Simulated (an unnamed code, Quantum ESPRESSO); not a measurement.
# Complex bands of SrZrO3, cubic perovskite type, lattice constant set to 3.994 Å, part 2 of 4

How good a tunnel barrier is SrZrO3, cubic perovskite type, lattice constant set to 3.994 Å?

Quantum ESPRESSO 7.5; plane-wave DFT, LDA, GBRV ultrasoft pseudopotentials; cross-check by the unnamed code with PAW datasets.

So far. Step 2 (Ground state): The run needed 10 iterations to bring the estimated error under 1e-09 Ry.

The structure was built from a prototype and need not be the compound's stable phase.

## 3. Complex bands with pwcond.x

Level of this step: complex band structure by pwcond; plane-wave DFT, LDA, GBRV ultrasoft pseudopotentials (Quantum ESPRESSO).

ikind = 0 solves one period of the crystal for all kz, real and complex, at each energy and k across. ewind and epsproj trim the two-dimensional plane-wave basis; nz1 sets the subslabs.

cbs.in reads:

```
&inputcond
  outdir = './out'
  prefixl = 'scf'
  band_file = 'cbs'
  ikind = 0
  ewind = 4.0
  epsproj = 1e-05
  nz1 = 7
  energy0 = 4.93
  denergy = -0.17
/
4
  0.00000000 0.00000000 1.00000000
  0.50000000 0.00000000 1.00000000
  0.50000000 0.50000000 1.00000000
  0.25000000 0.00000000 1.00000000
42
```

Run with:

```
> OMP_NUM_THREADS=1 mpirun -n 2 pwcond.x -in cbs.in > cbs.out
```

Output:

```text
[banner, memory and clock lines left out]
Program PWCOND v.7.5 starts

          URL

     ./out/scf.save/

     IMPORTANT: XC functional enforced from input :
     Exchange-correlation= PZ
                           (   1   1   0   0   0   0   0)
     Any further DFT definition will be discarded
     Please, verify this is what you really want

     Check: negative core charge=   -0.000003

     negative rho (up, down):  1.297E-01 0.000E+00
     Reading collected, re-writing distributed wavefunctions

===== INPUT FILE containing the left lead =====

     GEOMETRY:

     lattice parameter (alat)  =       7.5476  a.u.
     the volume                =     429.9528 (a.u.)^3
     the cross section         =      56.9658 (a.u.)^2
     l of the unit cell        =       1.0000 (alat)
     number of atoms/cell      =            5
     number of atomic types    =            3

     crystal axes: (cart. coord. in units of alat)
               a(1) = (  1.0000  0.0000  0.0000 )
               a(2) = (  0.0000  1.0000  0.0000 )
               a(3) = (  0.0000  0.0000  1.0000 )

   Cartesian axes

     site n.     atom                  positions (alat units)
          1        Sr     tau(  1)=(  0.0000  0.0000  1.0000  )
          2        O      tau(  2)=(  0.5000  0.5000  1.0000  )
          3        Zr     tau(  3)=(  0.5000  0.5000  0.5000  )
          4        O      tau(  4)=(  0.5000  0.0000  0.5000  )
          5        O      tau(  5)=(  0.0000  0.5000  0.5000  )

     nr1s                      =           32
     nr2s                      =           32
     nr3s                      =           32
     nr1sx                     =           32
     nr2sx                     =           32
     nr3sx                     =           32
     nr1                       =           36
     nr2                       =           36
     nr3                       =           36
     nr1x                      =           36
     nr2x                      =           36
     nr3x                      =           36

 _______________________________
  Radii of nonlocal spheres:

     type       ibeta     ang. mom.          radius (alat units)
       Sr         1         0                    0.2255
       Sr         2         0                    0.2255
       Sr         3         1                    0.2255
       Sr         4         1                    0.2255
       Sr         5         2                    0.2255
       Sr         6         2                    0.2255
       O          1         0                    0.1660
       O          2         0                    0.1660
       O          3         1                    0.1660
       O          4         1                    0.1660
       O          5         2                    0.1660
       Zr         1         0                    0.2956
       Zr         2         0                    0.2956
       Zr         3         1                    0.2956
       Zr         4         1                    0.2956
       Zr         5         2                    0.2956
       Zr         6         2                    0.2956
----- General information -----

----- Complex band structure calculation -----

     nrx                       =           32
     nry                       =           32
     nz1                       =            7

     energy0               =         4.9E+00
     denergy               =        -1.7E-01
     nenergy               =         42
     ecut2d                =         4.0E+01
     ewind                 =         4.0E+00
     epsproj               =         1.0E-05

     number of k_|| points=    4
                       cryst. coord.
        k(    1) = (   0.0000000   0.0000000), wk =   0.2500000
        k(    2) = (   0.5000000   0.0000000), wk =   0.2500000
        k(    3) = (   0.5000000   0.5000000), wk =   0.2500000
        k(    4) = (   0.2500000   0.0000000), wk =   0.2500000
----- Information about left lead -----

     nocros                   =           31
     noins                    =           44
     norb                     =          106
     norbf                    =          106
     nrz                      =           32

      iorb      type   ibeta   ang. mom.   m       position (alat)
        1        1       1        0        1   taunew(   1)=(  0.0000  0.0000  0.0000)
        2        1       2        0        1   taunew(   2)=(  0.0000  0.0000  0.0000)
        3        1       3        1        1   taunew(   3)=(  0.0000  0.0000  0.0000)
        4        1       3        1        2   taunew(   4)=(  0.0000  0.0000  0.0000)
        5        1       3        1        3   taunew(   5)=(  0.0000  0.0000  0.0000)
        6        1       4        1        1   taunew(   6)=(  0.0000  0.0000  0.0000)
        7        1       4        1        2   taunew(   7)=(  0.0000  0.0000  0.0000)
        8        1       4        1        3   taunew(   8)=(  0.0000  0.0000  0.0000)
        9        1       5        2        1   taunew(   9)=(  0.0000  0.0000  0.0000)
       10        1       5        2        2   taunew(  10)=(  0.0000  0.0000  0.0000)
       11        1       5        2        3   taunew(  11)=(  0.0000  0.0000  0.0000)
       12        1       5        2        4   taunew(  12)=(  0.0000  0.0000  0.0000)
       13        1       5        2        5   taunew(  13)=(  0.0000  0.0000  0.0000)
       14        1       6        2        1   taunew(  14)=(  0.0000  0.0000  0.0000)
       15        1       6        2        2   taunew(  15)=(  0.0000  0.0000  0.0000)
       16        1       6        2        3   taunew(  16)=(  0.0000  0.0000  0.0000)
       17        1       6        2        4   taunew(  17)=(  0.0000  0.0000  0.0000)
       18        1       6        2        5   taunew(  18)=(  0.0000  0.0000  0.0000)
       19        2       1        0        1   taunew(  19)=(  0.5000  0.5000  0.0000)
       20        2       2        0        1   taunew(  20)=(  0.5000  0.5000  0.0000)
       21        2       3        1        1   taunew(  21)=(  0.5000  0.5000  0.0000)
       22        2       3        1        2   taunew(  22)=(  0.5000  0.5000  0.0000)
       23        2       3        1        3   taunew(  23)=(  0.5000  0.5000  0.0000)
       24        2       4        1        1   taunew(  24)=(  0.5000  0.5000  0.0000)
       25        2       4        1        2   taunew(  25)=(  0.5000  0.5000  0.0000)
       26        2       4        1        3   taunew(  26)=(  0.5000  0.5000  0.0000)
       27        2       5        2        1   taunew(  27)=(  0.5000  0.5000  0.0000)
       28        2       5        2        2   taunew(  28)=(  0.5000  0.5000  0.0000)
[...]
37        3       4        1        1   taunew(  37)=(  0.5000  0.5000  0.5000)
       38        3       4        1        2   taunew(  38)=(  0.5000  0.5000  0.5000)
       39        3       4        1        3   taunew(  39)=(  0.5000  0.5000  0.5000)
       40        3       5        2        1   taunew(  40)=(  0.5000  0.5000  0.5000)
       41        3       5        2        2   taunew(  41)=(  0.5000  0.5000  0.5000)
       42        3       5        2        3   taunew(  42)=(  0.5000  0.5000  0.5000)
       43        3       5        2        4   taunew(  43)=(  0.5000  0.5000  0.5000)
       44        3       5        2        5   taunew(  44)=(  0.5000  0.5000  0.5000)
       45        3       6        2        1   taunew(  45)=(  0.5000  0.5000  0.5000)
       46        3       6        2        2   taunew(  46)=(  0.5000  0.5000  0.5000)
       47        3       6        2        3   taunew(  47)=(  0.5000  0.5000  0.5000)
       48        3       6        2        4   taunew(  48)=(  0.5000  0.5000  0.5000)
       49        3       6        2        5   taunew(  49)=(  0.5000  0.5000  0.5000)
       50        2       1        0        1   taunew(  50)=(  0.5000  0.0000  0.5000)
       51        2       2        0        1   taunew(  51)=(  0.5000  0.0000  0.5000)
       52        2       3        1        1   taunew(  52)=(  0.5000  0.0000  0.5000)
       53        2       3        1        2   taunew(  53)=(  0.5000  0.0000  0.5000)
       54        2       3        1        3   taunew(  54)=(  0.5000  0.0000  0.5000)
       55        2       4        1        1   taunew(  55)=(  0.5000  0.0000  0.5000)
       56        2       4        1        2   taunew(  56)=(  0.5000  0.0000  0.5000)
       57        2       4        1        3   taunew(  57)=(  0.5000  0.0000  0.5000)
       58        2       5        2        1   taunew(  58)=(  0.5000  0.0000  0.5000)
       59        2       5        2        2   taunew(  59)=(  0.5000  0.0000  0.5000)
       60        2       5        2        3   taunew(  60)=(  0.5000  0.0000  0.5000)
       61        2       5        2        4   taunew(  61)=(  0.5000  0.0000  0.5000)
       62        2       5        2        5   taunew(  62)=(  0.5000  0.0000  0.5000)
       63        2       1        0        1   taunew(  63)=(  0.0000  0.5000  0.5000)
       64        2       2        0        1   taunew(  64)=(  0.0000  0.5000  0.5000)
       65        2       3        1        1   taunew(  65)=(  0.0000  0.5000  0.5000)
       66        2       3        1        2   taunew(  66)=(  0.0000  0.5000  0.5000)
       67        2       3        1        3   taunew(  67)=(  0.0000  0.5000  0.5000)
       68        2       4        1        1   taunew(  68)=(  0.0000  0.5000  0.5000)
       69        2       4        1        2   taunew(  69)=(  0.0000  0.5000  0.5000)
       70        2       4        1        3   taunew(  70)=(  0.0000  0.5000  0.5000)
       71        2       5        2        1   taunew(  71)=(  0.0000  0.5000  0.5000)
       72        2       5        2        2   taunew(  72)=(  0.0000  0.5000  0.5000)
       73        2       5        2        3   taunew(  73)=(  0.0000  0.5000  0.5000)
       74        2       5        2        4   taunew(  74)=(  0.0000  0.5000  0.5000)
       75        2       5        2        5   taunew(  75)=(  0.0000  0.5000  0.5000)
       76        1       1        0        1   taunew(  76)=(  0.0000  0.0000  1.0000)
       77        1       2        0        1   taunew(  77)=(  0.0000  0.0000  1.0000)
       78        1       3        1        1   taunew(  78)=(  0.0000  0.0000  1.0000)
       79        1       3        1        2   taunew(  79)=(  0.0000  0.0000  1.0000)
       80        1       3        1        3   taunew(  80)=(  0.0000  0.0000  1.0000)
       81        1       4        1        1   taunew(  81)=(  0.0000  0.0000  1.0000)
       82        1       4        1        2   taunew(  82)=(  0.0000  0.0000  1.0000)
       83        1       4        1        3   taunew(  83)=(  0.0000  0.0000  1.0000)
       84        1       5        2        1   taunew(  84)=(  0.0000  0.0000  1.0000)
       85        1       5        2        2   taunew(  85)=(  0.0000  0.0000  1.0000)
       86        1       5        2        3   taunew(  86)=(  0.0000  0.0000  1.0000)
       87        1       5        2        4   taunew(  87)=(  0.0000  0.0000  1.0000)
       88        1       5        2        5   taunew(  88)=(  0.0000  0.0000  1.0000)
       89        1       6        2        1   taunew(  89)=(  0.0000  0.0000  1.0000)
       90        1       6        2        2   taunew(  90)=(  0.0000  0.0000  1.0000)
       91        1       6        2        3   taunew(  91)=(  0.0000  0.0000  1.0000)
       92        1       6        2        4   taunew(  92)=(  0.0000  0.0000  1.0000)
       93        1       6        2        5   taunew(  93)=(  0.0000  0.0000  1.0000)
       94        2       1        0        1   taunew(  94)=(  0.5000  0.5000  1.0000)
       95        2       2        0        1   taunew(  95)=(  0.5000  0.5000  1.0000)
       96        2       3        1        1   taunew(  96)=(  0.5000  0.5000  1.0000)
       97        2       3        1        2   taunew(  97)=(  0.5000  0.5000  1.0000)
       98        2       3        1        3   taunew(  98)=(  0.5000  0.5000  1.0000)
       99        2       4        1        1   taunew(  99)=(  0.5000  0.5000  1.0000)
      100        2       4        1        2   taunew( 100)=(  0.5000  0.5000  1.0000)
      101        2       4        1        3   taunew( 101)=(  0.5000  0.5000  1.0000)
      102        2       5        2        1   taunew( 102)=(  0.5000  0.5000  1.0000)
      103        2       5        2        2   taunew( 103)=(  0.5000  0.5000  1.0000)
      104        2       5        2        3   taunew( 104)=(  0.5000  0.5000  1.0000)
      105        2       5        2        4   taunew( 105)=(  0.5000  0.5000  1.0000)
      106        2       5        2        5   taunew( 106)=(  0.5000  0.5000  1.0000)
 ngper, shell number =          177          27
 ngper, n2d =          177         125
---  E-Ef =    4.9300000  k =    0.0000000   0.0000000
---  ie =          1  ik =          1
 Nchannels of the left tip =            2
 Right moving states:
   k1(2pi/a)   k2(2pi/a)   E-Ef (eV)
   0.2523079  -0.0000000   4.9300000
   0.2523079  -0.0000000   4.9300000
 Left moving states:
   k1(2pi/a)   k2(2pi/a)   E-Ef (eV)
  -0.2523079  -0.0000000   4.9300000
  -0.2523079  -0.0000000   4.9300000

---  E-Ef =    4.7600000  k =    0.0000000   0.0000000
---  ie =          2  ik =          1
 Nchannels of the left tip =            2
 Right moving states:
   k1(2pi/a)   k2(2pi/a)   E-Ef (eV)
   0.2337493  -0.0000000   4.7600000
   0.2337493  -0.0000000   4.7600000
 Left moving states:
   k1(2pi/a)   k2(2pi/a)   E-Ef (eV)
  -0.2337493  -0.0000000   4.7600000
  -0.2337493  -0.0000000   4.7600000
[... further energies and points left out ...]
---  E-Ef =   -1.8700000  k =    0.2500000   0.0000000
---  ie =         41  ik =          4
 Nchannels of the left tip =            2
 Right moving states:
   k1(2pi/a)   k2(2pi/a)   E-Ef (eV)
  -0.0897237   0.0000000  -1.8700000
  -0.1326058   0.0000000  -1.8700000
 Left moving states:
   k1(2pi/a)   k2(2pi/a)   E-Ef (eV)
   0.0897237   0.0000000  -1.8700000
   0.1326058   0.0000000  -1.8700000

---  E-Ef =   -2.0400000  k =    0.2500000   0.0000000
---  ie =         42  ik =          4
 Nchannels of the left tip =            4
 Right moving states:
   k1(2pi/a)   k2(2pi/a)   E-Ef (eV)
  -0.0146415  -0.0000000  -2.0400000
  -0.0691141   0.0000000  -2.0400000
  -0.1655182   0.0000000  -2.0400000
  -0.2017524   0.0000000  -2.0400000
 Left moving states:
   k1(2pi/a)   k2(2pi/a)   E-Ef (eV)
   0.0146415  -0.0000000  -2.0400000
   0.0691141   0.0000000  -2.0400000
   0.1655183   0.0000000  -2.0400000
   0.2017524   0.0000000  -2.0400000

Note: The following floating-point exceptions are signalling: IEEE_UNDERFLOW_FLAG IEEE_DENORMAL
Note: The following floating-point exceptions are signalling: IEEE_UNDERFLOW_FLAG IEEE_DENORMAL
```

Numbers from this step:

```
peak of the smallest κ at the zone centre : 0.285 Å⁻¹
energy of the peak at the zone centre     : 2.21 eV
peak of the smallest κ at (1/2, 0)        : 0.321 Å⁻¹
peak of the smallest κ at (1/4, 0)        : 0.305 Å⁻¹
```

K across = (0, 0) in the cell's reciprocal vectors; values within 0.0025 1/Å of each other count once, columns are sorted by size at each energy, a dash where no further value was kept. The Im kz of the slowest decaying states by energy, zero at the highest filled level of the SCF mesh:

| energy (eV) | decay 1 (Å⁻¹) | decay 2 (Å⁻¹) | decay 3 (Å⁻¹) |
| --- | --- | --- | --- |
| -2.04 | 0.122 | 0.135 | 0.93 |
| -1.87 | 0.92 | 1.38 | 1.68 |
| -1.53 | 0.213 | 0.333 | 0.9 |
| -1.36 | 0.272 | 0.424 | 0.89 |
| -1.02 | 0.175 | 0.206 | 0.35 |
| -0.85 | 0.238 | 0.275 | 0.378 |
| -0.68 | 0.284 | 0.322 | 0.401 |
| -0.34 | 0.373 | 0.385 | 0.435 |
| -0.17 | 0.215 | 0.407 | 0.449 |
| 0.00 | 0.064 | 0.193 | 0.424 |
| 0.17 | 0.115 | 0.281 | 0.438 |
| 0.34 | 0.147 | 0.309 | 0.45 |
| 0.68 | 0.193 | 0.33 | 0.466 |
| 0.85 | 0.21 | 0.334 | 0.471 |
| 1.02 | 0.225 | 0.335 | 0.475 |
| 1.36 | 0.25 | 0.33 | 0.478 |
| 1.53 | 0.26 | 0.325 | 0.478 |
| 1.87 | 0.277 | 0.309 | 0.473 |
| 2.04 | 0.284 | 0.298 | 0.469 |
| 2.21 | 0.285 | 0.29 | 0.464 |
| 2.55 | 0.252 | 0.3 | 0.451 |
| 2.72 | 0.232 | 0.304 | 0.442 |
| 3.06 | 0.176 | 0.308 | 0.421 |
| 3.23 | 0.135 | 0.309 | 0.346 |
| 3.57 | 0.306 | 0.378 | 0.41 |
| 3.74 | 0.302 | 0.36 | 0.396 |
| 3.91 | 0.295 | 0.34 | 0.38 |
| 4.25 | 0.253 | 0.271 | 0.289 |
| 4.42 | 0.251 | 0.257 | 0.292 |
| 4.76 | 0.165 | 0.177 | 0.207 |
| 4.93 | 0.074 | 0.08 | 0.162 |

K across = (0, 0) in the cell's reciprocal vectors. Re kz of states that move upwards against energy, zero at the highest filled level of the SCF mesh:

| energy (eV) | channel 1 (Å⁻¹) | channel 2 (Å⁻¹) | channel 3 (Å⁻¹) | channel 4 (Å⁻¹) | channel 5 = channel 6 (Å⁻¹) | channel 7 (Å⁻¹) |
| --- | --- | --- | --- | --- | --- | --- |
| -2.04 | -0.481 | -0.408 | -0.408 | -0.235 | - | - |
| -1.53 | -0.348 | -0.331 | -0.292 | -0.292 | - | - |
| -1.02 | -0.257 | - | - | - | - | - |
| -0.51 | -0.164 | - | - | - | - | - |
| 0.00 | - | - | - | - | - | - |
| 0.51 | - | - | - | - | - | - |
| 1.02 | - | - | - | - | - | - |
| 1.36 | - | - | - | - | - | - |
| 1.87 | - | - | - | - | - | - |
| 2.38 | - | - | - | - | - | - |
| 2.89 | - | - | - | - | - | - |
| 3.40 | - | - | - | - | - | - |
| 3.91 | 0.201 | 0.201 | 0.577 | - | - | - |
| 4.42 | 0.307 | 0.307 | - | - | - | - |
| 4.93 | 0.397 | 0.397 | - | - | - | - |

K across = (1/2, 0) in the cell's reciprocal vectors; values within 0.0025 1/Å of each other count once, columns are sorted by size at each energy, a dash where no further value was kept. Im kz of the slowest decaying states against energy, zero at the highest filled level of the SCF mesh:

| energy (eV) | decay 1 (Å⁻¹) | decay 2 (Å⁻¹) | decay 3 (Å⁻¹) |
| --- | --- | --- | --- |
| -2.04 | 0.046 | 0.241 | 0.339 |
| -1.87 | 0.195 | 0.21 | 0.407 |
| -1.70 | 0.194 | 0.276 | 0.456 |
| -1.53 | 0.071 | 0.184 | 0.333 |
| -1.36 | 0.26 | 0.381 | 0.439 |
| -1.02 | 0.412 | 0.476 | 0.572 |
| -0.85 | 0.461 | 0.552 | 0.591 |
| -0.68 | 0.502 | 0.607 | 0.725 |
| -0.51 | 0.537 | 0.62 | 0.673 |
| -0.34 | 0.567 | 0.632 | 0.796 |
| -0.17 | 0.024 | 0.594 | 0.642 |
| 0.00 | 0.103 | 0.169 | 0.25 |
| 0.17 | 0.141 | 0.306 | 0.642 |
| 0.34 | 0.169 | 0.338 | 0.432 |
| 0.68 | 0.211 | 0.366 | 0.572 |
| 0.85 | 0.227 | 0.373 | 0.582 |
| 1.02 | 0.242 | 0.377 | 0.589 |
| 1.19 | 0.255 | 0.378 | 0.595 |
| 1.36 | 0.266 | 0.377 | 0.599 |
| 1.53 | 0.277 | 0.374 | 0.602 |
| 1.70 | 0.286 | 0.37 | 0.603 |
| 1.87 | 0.294 | 0.364 | 0.603 |
| 2.04 | 0.302 | 0.356 | 0.602 |
| 2.21 | 0.309 | 0.347 | 0.601 |
| 2.55 | 0.321 | 0.324 | 0.594 |
| 2.72 | 0.31 | 0.326 | 0.59 |
| 2.89 | 0.294 | 0.33 | 0.585 |
| 3.06 | 0.275 | 0.334 | 0.579 |
| 3.23 | 0.253 | 0.338 | 0.572 |
| 3.40 | 0.228 | 0.341 | 0.564 |
| 3.57 | 0.197 | 0.343 | 0.556 |
| 3.74 | 0.158 | 0.345 | 0.546 |
| 3.91 | 0.101 | 0.347 | 0.536 |
| 4.25 | 0.349 | 0.512 | 0.605 |
| 4.42 | 0.35 | 0.498 | 0.595 |
| 4.59 | 0.35 | 0.483 | 0.585 |
| 4.76 | 0.35 | 0.466 | 0.574 |
| 4.93 | 0.349 | 0.448 | 0.563 |

K across = (1/2, 1/2) in the cell's reciprocal vectors; values within 0.0025 1/Å of each other count once, columns are sorted by size at each energy, a dash where no further value was kept. Table of Im kz of the slowest decaying states by energy, zero at the highest filled level of the SCF mesh:

| energy (eV) | decay 1 (Å⁻¹) | decay 2 (Å⁻¹) | decay 3 (Å⁻¹) |
| --- | --- | --- | --- |
| -2.04 | 0.173 | 0.552 | 0.983 |
| -1.70 | 0.112 | 0.583 | 1.00 |
| -1.36 | 0.609 | 1.01 | 1.12 |
| -1.02 | 0.63 | 1.02 | 1.03 |
| -0.68 | 0.649 | 0.903 | 1.02 |
| -0.34 | 0.045 | 0.664 | 0.697 |
| 0.00 | 0.013 | 0.145 | 0.677 |
| 0.34 | 0.195 | 0.256 | 0.684 |
| 0.68 | 0.231 | 0.35 | 0.696 |
| 1.02 | 0.259 | 0.414 | 0.702 |
| 1.36 | 0.282 | 0.461 | 0.707 |
| 1.53 | 0.291 | 0.48 | 0.708 |
| 1.87 | 0.308 | 0.51 | 0.71 |
| 2.21 | 0.322 | 0.532 | 0.71 |
| 2.55 | 0.334 | 0.545 | 0.709 |
| 2.89 | 0.343 | 0.552 | 0.705 |
| 3.23 | 0.351 | 0.552 | 0.7 |
| 3.57 | 0.357 | 0.547 | 0.693 |
| 3.91 | 0.361 | 0.536 | 0.684 |
| 4.25 | 0.364 | 0.518 | 0.673 |
| 4.59 | 0.365 | 0.495 | 0.66 |
| 4.93 | 0.365 | 0.464 | 0.638 |

K across = (1/4, 0) in the cell's reciprocal vectors; values within 0.0025 1/Å of each other count once, columns are sorted by size at each energy, a dash where no further value was kept. The Im kz of the slowest decaying states by energy, zero at the highest filled level of the SCF mesh:

| energy (eV) | decay 1 (Å⁻¹) | decay 2 (Å⁻¹) | decay 3 (Å⁻¹) |
| --- | --- | --- | --- |
| -2.04 | 0.374 | 0.506 | 1.00 |
| -1.70 | 0.02 | 0.044 | 0.366 |
| -1.36 | 0.27 | 0.486 | 0.599 |
| -1.02 | 0.032 | 0.368 | 0.443 |
| -0.68 | 0.381 | 0.472 | 0.518 |
| -0.34 | 0.375 | 0.565 | 0.598 |
| 0.00 | 0.094 | 0.235 | 0.439 |
| 0.34 | 0.164 | 0.324 | 0.47 |
| 0.68 | 0.207 | 0.35 | 0.486 |
| 1.02 | 0.238 | 0.357 | 0.495 |
| 1.36 | 0.262 | 0.355 | 0.497 |
| 1.53 | 0.273 | 0.35 | 0.496 |
| 1.87 | 0.291 | 0.337 | 0.491 |
| 2.21 | 0.305 | 0.316 | 0.482 |
| 2.55 | 0.288 | 0.317 | 0.468 |
| 2.89 | 0.25 | 0.326 | 0.449 |
| 3.23 | 0.197 | 0.333 | 0.426 |
| 3.57 | 0.109 | 0.338 | 0.396 |
| 3.91 | 0.342 | 0.357 | 0.549 |
| 4.25 | 0.307 | 0.343 | 0.5 |
| 4.59 | 0.235 | 0.342 | 0.444 |
| 4.93 | 0.107 | 0.338 | 0.38 |

(Continued in part 3 of 4.)

[Logs are printed without paths, hosts, clocks, repeated set-up lines and the standing remarks that a program may print on its own settings, such as how far it seeks lower states.]

[Hosts, paths, dates, database ids (printed as entryN), source tags and the programs' standing remarks are cut or masked in the printed files.]

[Maps of the electrostatic potential energy from the unnamed code leave out the sawtooth potential of an applied field or a dipole correction, so their vacuum need not be flat; planar profiles and work functions include it.]
